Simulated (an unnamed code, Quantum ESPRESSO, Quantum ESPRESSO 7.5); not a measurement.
# 2H-ZrBr2, 1 layer: response to a perpendicular field

Wanted: polarisability and gap of 2H-ZrBr2, 1 layer against a perpendicular field.

Program: Quantum ESPRESSO 7.5. Level of theory: plane-wave DFT, LDA, GBRV ultrasoft pseudopotentials (geometry and cross-check by the unnamed code with PAW datasets; geometry under PBE). Results are calculated unless marked as measured.

## (1) Starting point

The cell holds 3 atoms: 2 Br and 1 Zr. Cell: a = 3.798 Å, b = 3.798 Å, c = 20.742 Å, α = 90.0°, β = 90.0°, γ = 120.0°. It derives from ZrBr2. Vacuum lies along c.

This sheet is a model structure: its symmetry is held, and its stability is not tested here.

## (2) Relaxation with the unnamed code

A relaxation in the unnamed code fixes the structure of this slab for the runs on it.

Input file input.yaml:

```yaml
crystal:
  lattice:
    - [3.7983, 0.0, 0.0]
    - [-1.89915, 3.2894242912, 0.0]
    - [0.0, 0.0, 20.7415390523]
  atoms:
    - { symbol: Br, position: [0.3333333333, 0.6666666667, 0.4098056551] }
    - { symbol: Zr, position: [0.0, 0.0, 0.5] }
    - { symbol: Br, position: [0.3333333333, 0.6666666667, 0.5901943449] }
kpoints:
  mp_grid: { grid: [12, 12, 1] }
hamiltonian:
  xc: pbe
scf:
  occupations: { method: fermi_dirac, width: 0.05 }
  convergence: { dr2_threshold: 1.0e-08 }
efield:
  axis: 3
  dipole_correction: true
  ramp_position: 0.97
  ramp_width: 0.04
relax:
  f_tol: 0.01
  cell: { fix: [c, alpha, beta] }
output:
  write_potential: true
  write_density: true
  volumetric_format: npy
```

Command:

```
$ dft run input.yaml --threads 4 --pin off --max-ram 8192MiB --backend cpu --events-out ev --progress --plain --runs-dir out
```

Numbers of over 12 decimals in the logs are rounded to 6 here.

Log:

```text
Warning: relax.cell: scf.convergence.dr2_threshold = 1e-8 eV is looser than the 3e-10 eV advised for a relaxation that steers and ends on the stress (1e-10 eV for each atom of the cell: 3). What an SCF threshold leaves in a stress goes as its square root, and in the free energy as the threshold itself, and one threshold admits the most on a small cell: [figures from the program's tests cut] Set scf.convergence.dr2_threshold to 3e-10 eV or tighter. The threshold is an SCF's pass mark: one that does not reach it within its budget of iterations ends unconverged, or closes short of it on a stop that the run arms, and scf.convergence.dr2_threshold's page says what that costs each kind of run
Engine: dft, aarch64-unknown-linux-gnu
Pseudopotentials: kind: paw
Pseudopotential: Br, paw, valence charge 7, recommended cutoff 420 eV (normal), Br.paw
Pseudopotential: Zr, paw, valence charge 12, recommended cutoff 420 eV (normal), Zr.paw
Functional definition: PBE
  parameter kappa = 0.804
  parameter beta = 0.066725
  exchange = pbe_x(kappa = kappa, mu = beta*pi^2/3)
  correlation = pbe_c(beta = beta)
Crystal: 3 atoms, lattice volume = 259.149 Å³
Basis set: ecut = 420 eV, 5109 PW (Γ), exchange–correlation on 54×54×288 points (8 copies of the dense FFT grid, shifted against one another)
Bands: 17, of which v1, the nominal top of the filled ones, is band 13 counted from 1 (12 counted from 0)
Symmetry: 6 space group operations
k-points: 19 of 144 (time reversal used)
Non-local potential: Br, projectors of the file, l = 0: 2, l = 1: 2, l = 2: 2
Non-local potential: Zr, projectors of the file, l = 0: 3, l = 1: 2, l = 2: 2, l = 3: 2
PAW form: soft (Blöchl's): semilocal exchange-correlation on the pseudo side does not see the compensation charge
PAW one-centre angular grid: Br, 110 points (default); XC on 64 Gauss nodes
PAW one-centre angular grid: Zr, 590 points (default); XC on 64 Gauss nodes
Initial density: superposition of atomic densities (neutral atoms: chi_scale 0, normalization atom), corrected by the library's trained network
Initial wavefunctions: pseudopotential atomic-orbital guess
Functional: x = pbe(κ = 0.804, μ = 0.219515), c = pbe(β = 0.066725)
SCF iter   1: F=—  HF=-9753.802281 eV  |F-HF|=—  |Δ(HF+E_count)|=         —  Δρ=1.96e-3  dr2=9.33e-3  ethr=1.77e-3  p=0.000 e·Å  D=6.26e-5 V/Å  ΔV_dip=-0.00 eV  dr2_dipole=2.40e-8  V_vac-E_F(+/−)=3.46/3.46 eV  ⟨swp⟩=7.8  Hψ=2104  notcnv=0
efield: sawtooth ramp at fractional position 0.9700 (set: `efield.ramp_position`, or a place that a band, a saddle search or an elastic batch's reference lends), width 0.0400; the density the first Hamiltonian is built on has a dipole p = 0.000 e·Å; the dipole correction subtracts the counter field D = 6.26e-5 V/Å, which shifts the + side's vacuum level by -0.00 eV against the − side's; the planar-averaged density in the ramp window peaks in size at 1.2e-5 e/Å³
preconditioner: auto → none  [insulator: Δε(μ)=0.850 eV  Ē_g=5.787 eV  σ=0.050 eV  W_gap=1.00  n_scr=12 (ndim 8)  ℏωp=8.6 eV  f_vac=0.643  D(μ)=0.00/eV (n_scr^D=0)  ε∞_Penn≈3.2]
SCF iter   2: F=—  HF=-9753.806734 eV  |F-HF|=—  |Δ(HF+E_count)|=   4.45e-3  Δρ=1.02e-3  dr2=4.93e-3  ethr=3.59e-5  p=-0.000 e·Å  D=-2.89e-5 V/Å  ΔV_dip=0.00 eV  dr2_dipole=8.04e-8  V_vac-E_F(+/−)=3.47/3.47 eV  ⟨swp⟩=2.6  Hψ=800  notcnv=0
SCF iter   3: F=—  HF=-9753.807015 eV  |F-HF|=—  |Δ(HF+E_count)|=   2.80e-4  Δρ=6.91e-4  dr2=1.63e-3  ethr=1.90e-5  p=0.000 e·Å  D=8.18e-5 V/Å  ΔV_dip=-0.00 eV  dr2_dipole=1.25e-7  V_vac-E_F(+/−)=3.59/3.59 eV  ⟨swp⟩=2.0  Hψ=499  notcnv=0
SCF iter   4: F=—  HF=-9753.807495 eV  |F-HF|=—  |Δ(HF+E_count)|=   4.80e-4  Δρ=3.47e-4  dr2=2.23e-4  ethr=6.28e-6  p=-0.000 e·Å  D=-5.61e-5 V/Å  ΔV_dip=0.00 eV  dr2_dipole=1.11e-7  V_vac-E_F(+/−)=3.59/3.59 eV  ⟨swp⟩=2.1  Hψ=443  notcnv=0
SCF iter   5: F=—  HF=-9753.807856 eV  |F-HF|=—  |Δ(HF+E_count)|=   3.61e-4  Δρ=1.03e-4  dr2=1.76e-5  ethr=8.58e-7  p=0.000 e·Å  D=1.90e-4 V/Å  ΔV_dip=-0.00 eV  dr2_dipole=1.02e-6  V_vac-E_F(+/−)=3.60/3.61 eV  ⟨swp⟩=2.0  Hψ=459  notcnv=0
SCF iter   6: F=—  HF=-9753.807966 eV  |F-HF|=—  |Δ(HF+E_count)|=   1.10e-4  Δρ=3.71e-5  dr2=2.25e-5  ethr=6.78e-8  p=-0.001 e·Å  D=-5.02e-4 V/Å  ΔV_dip=0.01 eV  dr2_dipole=7.12e-6  V_vac-E_F(+/−)=3.61/3.60 eV  ⟨swp⟩=2.8  Hψ=596  notcnv=0
SCF iter   7: F=—  HF=-9753.807966 eV  |F-HF|=—  |Δ(HF+E_count)|=   3.20e-7  Δρ=7.63e-6  dr2=3.34e-7  ethr=6.78e-8  p=-0.000 e·Å  D=-5.15e-5 V/Å  ΔV_dip=0.00 eV  dr2_dipole=8.76e-8  V_vac-E_F(+/−)=3.61/3.61 eV  ⟨swp⟩=2.0  Hψ=412  notcnv=0
SCF iter   8: F=—  HF=-9753.808044 eV  |F-HF|=—  |Δ(HF+E_count)|=   7.83e-5  Δρ=1.48e-6  dr2=5.20e-9  ethr=3.85e-11  p=0.000 e·Å  D=4.56e-7 V/Å  ΔV_dip=-0.00 eV  dr2_dipole=1.09e-11  V_vac-E_F(+/−)=3.61/3.61 eV  ⟨swp⟩=8.9  Hψ=2601  notcnv=0
SCF iter   9: F=-9753.808044 eV  HF=-9753.808044 eV  |F-HF|=6.52e-9  |Δ(HF+E_count)|=   2.79e-8  Δρ=4.37e-7  dr2=7.24e-10  ethr=2.00e-11  p=-0.000 e·Å  D=-1.29e-6 V/Å  ΔV_dip=0.00 eV  dr2_dipole=2.56e-12  V_vac-E_F(+/−)=3.61/3.61 eV  ⟨swp⟩=7.0  Hψ=2237  notcnv=0
SCF 1 converged in 9 iterations: F = -9753.808044 eV  dr2 = 7.24e-10
  greatest PAW one-centre occupation: 0.995 electrons in one spin orbital (limit 2), on the Zr atom at site 1 (counted from 0), in its partial waves of l = 0
relax step   1: F+E_penalty+E_count = -9753.80804411 eV  Δ(F+E_penalty+E_count) = +0.000e0 eV  max|allowed force component| = 8.226e-1 eV/Å  Δτ_max = 0.0000 Å  P = -2.409 GPa  Ω = 259.149 Å³  fix = [c, alpha, beta]  reactions: c -1.903 GPa  (9 SCF iters, accepted)
Crystal: 3 atoms, lattice volume = 234.595 Å³
Basis set: ecut = 420 eV, 4533 PW (Γ), exchange–correlation on 54×54×288 points (8 copies of the dense FFT grid, shifted against one another)
Initial density: handed on by an earlier stage of this run
Initial wavefunctions: those handed on with the density
iter 1 solved again at ethr=1.69e-3 eV; its pass at ethr=3.10e-3 eV (dr2=4.39e-1 eV) is discarded
SCF iter   1: F=—  HF=-9754.184945 eV  |F-HF|=—  |Δ(HF+E_count)|=         —  Δρ=6.33e-3  dr2=4.39e-1  ethr=1.69e-3  p=-0.000 e·Å  D=-1.28e-6 V/Å  ΔV_dip=0.00 eV  dr2_dipole=2.78e-11  V_vac-E_F(+/−)=3.85/3.85 eV  ⟨swp⟩=1.0  Hψ=2590  notcnv=0
[...]
SCF iter   8: F=—  HF=-9754.128359 eV  |F-HF|=—  |Δ(HF+E_count)|=   6.63e-7  Δρ=2.16e-6  dr2=1.15e-8  ethr=4.77e-9  p=-0.000 e·Å  D=-9.59e-6 V/Å  ΔV_dip=0.00 eV  dr2_dipole=2.60e-9  V_vac-E_F(+/−)=3.38/3.38 eV  ⟨swp⟩=2.0  Hψ=438  notcnv=0
SCF iter   9: F=-9754.128359 eV  HF=-9754.128359 eV  |F-HF|=1.04e-10  |Δ(HF+E_count)|=  5.46e-11  Δρ=3.35e-7  dr2=2.45e-10  ethr=3.85e-11  p=0.000 e·Å  D=2.72e-7 V/Å  ΔV_dip=-0.00 eV  dr2_dipole=2.27e-12  V_vac-E_F(+/−)=3.38/3.38 eV  ⟨swp⟩=10.1  Hψ=2331  notcnv=0
SCF 3 converged in 9 iterations: F = -9754.128359 eV  dr2 = 2.45e-10
relax step   3: F+E_penalty+E_count = -9754.12835912 eV  Δ(F+E_penalty+E_count) = -3.158e-2 eV  max|allowed force component| = 1.841e-1 eV/Å  Δτ_max = 0.1277 Å  P = +0.057 GPa  Ω = 222.417 Å³  energy of the carried Pulay correction = +1.084e-3 eV  fix = [c, alpha, beta]  reactions: c -0.497 GPa  (9 SCF iters, accepted)
[...]
relax step   4: F+E_penalty+E_count = -9754.14134921 eV  Δ(F+E_penalty+E_count) = -1.299e-2 eV  max|allowed force component| = 3.521e-2 eV/Å  Δτ_max = 0.0406 Å  P = -0.101 GPa  Ω = 228.760 Å³  energy of the carried Pulay correction = +8.848e-4 eV  fix = [c, alpha, beta]  reactions: c -0.091 GPa  (8 SCF iters, accepted)
[...]
relax step   5: F+E_penalty+E_count = -9754.14170822 eV  Δ(F+E_penalty+E_count) = -3.590e-4 eV  max|allowed force component| = 2.216e-3 eV/Å  Δτ_max = 0.0024 Å  P = +0.002 GPa  Ω = 227.982 Å³  energy of the carried Pulay correction = +9.089e-4 eV  fix = [c, alpha, beta]  reactions: c +0.005 GPa  (7 SCF iters, accepted)
Basis set: ecut = 420 eV, 4371 PW (Γ), exchange–correlation on 48×48×288 points (8 copies of the dense FFT grid, shifted against one another)
Initial wavefunctions: pseudopotential atomic-orbital guess (no wavefunctions were taken with the density)
iter 1 solved again at ethr=4.24e-7 eV; its pass at ethr=3.10e-3 eV (dr2=1.10e-4 eV) is discarded
SCF iter   1: F=—  HF=-9754.140670 eV  |F-HF|=—  |Δ(HF+E_count)|=         —  Δρ=5.00e-5  dr2=6.73e-7  ethr=4.24e-7  p=0.000 e·Å  D=2.77e-7 V/Å  ΔV_dip=-0.00 eV  dr2_dipole=1.13e-12  V_vac-E_F(+/−)=3.31/3.31 eV  ⟨swp⟩=4.2  Hψ=3392  notcnv=0
efield: sawtooth ramp at fractional position 0.9700 (set: `efield.ramp_position`, or a place that a band, a saddle search or an elastic batch's reference lends), width 0.0400; the density the first Hamiltonian is built on has a dipole p = 0.000 e·Å; the dipole correction subtracts the counter field D = 2.77e-7 V/Å, which shifts the + side's vacuum level by -0.00 eV against the − side's; the planar-averaged density in the ramp window peaks in size at 7.4e-8 e/Å³
preconditioner: auto → none  [insulator: Δε(μ)=0.906 eV  Ē_g=9.284 eV  σ=0.050 eV  W_gap=1.00  n_scr=12 (ndim 8)  ℏωp=10.4 eV  f_vac=0.647  D(μ)=0.00/eV (n_scr^D=0)  ε∞_Penn≈2.3]
SCF iter   2: F=—  HF=-9754.140756 eV  |F-HF|=—  |Δ(HF+E_count)|=   8.67e-5  Δρ=2.53e-5  dr2=1.74e-7  ethr=2.59e-9  p=-0.000 e·Å  D=-3.93e-7 V/Å  ΔV_dip=0.00 eV  dr2_dipole=5.20e-12  V_vac-E_F(+/−)=3.31/3.31 eV  ⟨swp⟩=2.7  Hψ=570  notcnv=0
SCF iter   3: F=—  HF=-9754.140757 eV  |F-HF|=—  |Δ(HF+E_count)|=   8.87e-7  Δρ=5.54e-6  dr2=3.59e-7  ethr=6.69e-10  p=0.000 e·Å  D=3.47e-6 V/Å  ΔV_dip=-0.00 eV  dr2_dipole=4.08e-10  V_vac-E_F(+/−)=3.31/3.31 eV  ⟨swp⟩=2.5  Hψ=573  notcnv=0
SCF iter   4: F=-9754.140757 eV  HF=-9754.140757 eV  |F-HF|=4.67e-10  |Δ(HF+E_count)|=   6.75e-8  Δρ=1.45e-6  dr2=2.47e-9  ethr=3.85e-11  p=-0.000 e·Å  D=-1.75e-6 V/Å  ΔV_dip=0.00 eV  dr2_dipole=7.58e-11  V_vac-E_F(+/−)=3.31/3.31 eV  ⟨swp⟩=10.3  Hψ=2755  notcnv=0
SCF 6 converged in 4 iterations: F = -9754.140757 eV  dr2 = 2.47e-9
relax step   6: F+E_penalty+E_count = -9754.14075701 eV  Δ(F+E_penalty+E_count) = +9.512e-4 eV  max|allowed force component| = 2.301e-3 eV/Å  Δτ_max = 0.0000 Å  P = +0.002 GPa  Ω = 227.982 Å³  fix = [c, alpha, beta]  reactions: c +0.006 GPa  stress off target by 8.05e-4 GPa on what of the cell is left free  SCF on the basis re-selected at this cell (its energy is not comparable with the rows above)  (4 SCF iters)
basis re-selected at this cell: Δ(F+E_penalty+E_count) = +9.512e-4 eV, ΔP = +0.000 GPa vs the last step (what re-selecting the basis moved, of the pressure what is left beyond the Pulay correction that the steps carried, after the strain that the cell walked since its last selection, with what the two solves' SCF thresholds leave and, on support functions, any second-order correction that the steps lacked; it is no measure of the basis error at this ecutwfc). The dense FFT grid was sized anew with the basis: this SCF ran on 24×24×144 points, the steps before it on 27×27×144, so part of this shift can come from that change (see relax.cell in the input reference). [rest of the remark cut]
WARN: The output density's exchange-correlation potential varies sharply where the density is thin. Do not read a vacuum level from v_tot or v_xc, or from such a field of the output density. On a cell that repeats whose density bears no net charge and no dipole along the vacuum's axis use v_es (v_loc + v_h of the components); under efield.dipole_correction with no amplitude use v_es + v_field, which holds any externa [...]
SCF converged after 4 iterations
Free energy (F): -9754.140757 eV
Harris-Foulkes:  -9754.140757 eV  (|F-HF|=4.67e-10)
Internal energy: -9754.140745 eV  (E = F + TS)
E sigma→0 (E₀):  -9754.140751 eV
Entropy (-TS):   -0.000012 eV (-0.004 meV/atom)
Fermi energy:    0.954608 eV
Dipole field:    D = 0.000009 V/Å  (p = 0.000012 e·Å, saw-weighted, corrected)
Work function:   Φ+ = 3.3086 eV   Φ− = 3.3088 eV
Levels:          The Fermi level and band energies are counted from a zero that moves with the ramp; work functions are not
--- Per-component energies (eV) ---
  E_band       = -380.936899
  E_kinetic    = 600.654188
  E_local      = -12154.777584  (includes V_loc(G=0)·N_el)
  E_nonlocal   = 220.549531
  E_hartree    = 5727.476018
  E_xc         = -691.038934
  E_vxc        = -398.765384  (∫ρ·V_xc dr)
  E_paw        = -7447.448518  (= ΣΔE_a)
  E_vpaw       = -103.547864  (= ΣTr[D̂ρ^β])
  E_aug_tail   = 0.000022  (compensation charges beyond the density's cutoff)
  E_efield     = 0.000000  (sawtooth field / dipole correction)
  E_vefield    = -0.000050  (∫n·V_field dr)
  E_ewald      = 3990.444533
  E_smearing   = -0.000012  (= −TS)
  E_closure    = 0.000000  (closes the sum)
  Σ components = -9754.140757   (vs F -9754.140757, Δ=0.00e0)
--- Forces (eV/Å), atoms counted from 1 ---
  atom   1  Br    -0.00000000     0.00000000    -0.00230214
  atom   2  Zr    -0.00000000     0.00000000     0.00002307
  atom   3  Br    -0.00000000     0.00000000     0.00227485
  max |Σ_I F_I| component: 4.22e-6 eV/Å
--- Stress (GPa, compression-positive) ---
        0.000805       0.000000       0.000000
        0.000000       0.000805      -0.000000
        0.000000      -0.000000       0.005868
  P = ⅓ Tr σ = 0.0025 GPa (0.025 kbar)
--- Band table (eV; the first three rows and the last of 19) ---
  k-point 0: bands = [... 9 lower, -3.1933, -2.9227, -2.9227, -0.0150, 1.6978, 1.6978, 2.2952, 2.2952]
  k-point 1: bands = [... 9 lower, -3.1948, -3.1156, -3.0155, -0.0079, 1.5908, 1.7491, 2.2208, 2.4003]
  k-point 2: bands = [... 9 lower, -3.5473, -3.2487, -3.2062, -0.0600, 1.4919, 1.9260, 2.1975, 2.6539]
  k-point 18: bands = [... 9 lower, -4.8784, -4.6557, -4.0990, 0.5623, 2.3901, 2.5873, 3.0634, 3.7903]
--- Relaxed structure (5 steps of the walk, 5 accepted, 1 SCFs on fresh bases) ---
  F+E_penalty+E_count = -9754.14075701 eV   max|allowed force component| = 2.301e-3 eV/Å   (the final SCF, on the basis selected at the relaxed cell)
  cell:  # Å, volume = 227.9820 Å³
    - [3.562579, 0.0, 0]
    - [-1.781289, 3.085284, 0]
    - [0, 0, 20.7415390523]
  atoms:
    - { symbol: Br, position: [0.333333, 0.666667, 0.411822] }
    - { symbol: Zr, position: [0, -2.878355989888597e-17, 0.500000] }
    - { symbol: Br, position: [0.333333, 0.666667, 0.588178] }
```

It took 12 s on 4 threads of Arm Neoverse V2, shared host; peak memory 0.51 GiB.

Relaxation path:

```tsv
step	energy less that of the first step (eV)	largest force component (eV/Å)	pressure (GPa)	volume (Å³)
1	0.0000	0.8226	-2.41	259.15
2	-0.2887	0.5320	0.41	234.59
3	-0.3203	0.1841	0.06	222.42
4	-0.3333	0.0352	-0.10	228.76
5	-0.3337	0.0022	0.00	227.98
6*	-0.3327	0.0023	0.00	227.98
```

Relaxation steps marked * repeat the geometry before them on a plane-wave basis chosen anew for their cell, so energy and pressure can jump there.

```tsv
cell as run	before	after	change
a (Å)	3.798	3.563	-6.2 %
b (Å)	3.798	3.563	-6.2 %
```

The atoms that moved most (Å, along periodic axes as changes of fractional coordinates times the final cell, across vacuum about the mean position):

```tsv
atom	dx	dy	dz	length
Br1	0.000	0.000	0.042	0.042
Br3	0.000	0.000	-0.042	0.042
```

The relaxed structure:

```xyz
3
Lattice="3.5626 0.0000 0.0000 -1.7813 3.0853 0.0000 0.0000 0.0000 20.7415" Properties=species:S:1:pos:R:3
Br    0.0000    2.0569    8.5418
Zr    0.0000    0.0000   10.3708
Br    0.0000    2.0569   12.1997
```

Numbers from this step:

* free energy: -9754.1408 eV
* Fermi energy: 0.9546 eV
* gap by band count: 0.9063 eV
* symmetry operations: 6
* dipole along the normal: 1.16e-5 e·Å
* vacuum level at the upper face over a Fermi level inside the gap: 3.309 eV
* vacuum level at the lower face over a Fermi level inside the gap: 3.309 eV

(Part 1 of 6 ends here.)

[Logs are printed without paths, hosts, clocks, repeated set-up lines and the standing remarks that a program may print on its own settings, such as how far it seeks lower states.]

[Hosts, paths, dates, database ids (printed as entryN), source tags and the programs' standing remarks are cut or masked in the printed files.]

[Maps of the electrostatic potential energy from the unnamed code leave out the sawtooth potential of an applied field or a dipole correction, so their vacuum need not be flat; planar profiles and work functions include it.]
